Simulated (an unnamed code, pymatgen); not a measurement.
# An unknown phase: cell and symmetry from its lines

The list is the powder pattern of one crystalline phase, taken with neutrons of λ = 1.594 Å (absorption by B left out). Its formula is Zr2BAs. Its calculated density is 6.61 g/cm³.

The pattern is calculated, not measured: kinematic powder neutron diffraction, constant wavelength, bound coherent scattering lengths of natural elements, Lorentz factor 1/(sin² θ cos θ), nuclear scattering alone (pymatgen; no thermal factor). In this Laue class inequivalent planes fall at the same angle; a line is named by one strong member, which may differ between radiations. Listed are lines of intensity 2 or more between 5° and 80°.

```csv
2θ (°),I
36.257,100.0
39.402,4.9
45.811,3.1
46.926,2.7
51.183,48.2
53.226,53.5
62.524,9.4
65.567,4.1
66.107,36.9
72.802,9.0
76.462,7.2
76.969,26.8
```

Find the lattice, the cell and the symmetry.

A cell with hexagonal axes accounts for every line: 1/d² = 4(h² + hk + k²)/(3a²) + l²/c². Least squares over the listed lines gives 4/(3a²) = 0.105305 and 1/c² = 0.002944 Å⁻².

```
2θ (°)  1/d² obs     hkl  1/d² calc
36.257   0.15241     104    0.15241
39.402   0.17891     015    0.17891
45.811   0.23848     009    0.23848
46.926   0.24957     107    0.24957
51.183   0.29373     018    0.29374
53.226   0.31591     110    0.31592
62.524   0.42397  0 0 12    0.42397
65.567   0.46156  0 1 11    0.46156
66.107   0.46833     024    0.46833
72.802   0.55440     119    0.55440
76.462   0.60288  1 0 13    0.60288
76.969   0.60966     208    0.60965
```

Cell: a = 3.5583 Å, c = 18.4295 Å; volume 202.1 Å³.

All indices obey -h+k+l=3n, so the lattice is rhombohedrally centred (R). The space group sets no further condition on zones or rows. Absences alone leave R3, R-3, R32, R3m and R-3m; intensities must choose among them.

Z = ρV/(1.6605 M) = 6.61 × 202.1/(1.6605 × 268.18) = 3.00, so Z = 3.

The pattern was computed from this structure, Zr2BAs, R-3m (no. 166):

| site | atom | x | y | z |
| --- | --- | --- | --- | --- |
| 6c | Zr | 1/3 | 2/3 | 0.9276 |
| 3b | As | 2/3 | 1/3 | 5/6 |
| 3a | B | 0 | 0 | 0 |

The structure is made up (other elements in a known structure type) and was relaxed with DFT (PBEsol) in that symmetry; it need not be stable.

What the underlying runs cost (Zr2BAs), all on 4 threads of Arm Neoverse V1, shared host:

| program | run | level | atoms | k-mesh | cutoff | wall time |
| --- | --- | --- | --- | --- | --- | --- |
| pymatgen | neutron powder pattern | – | – | – | – | 1.6 s |
| unnamed code | cell relaxation | PBEsol | 4 | 9×9×9 | 420 eV | 19 s |

[Logs are printed without paths, hosts, clocks, repeated set-up lines and the standing remarks that a program may print on its own settings, such as how far it seeks lower states.]

[A formula made up here can match a known compound.]
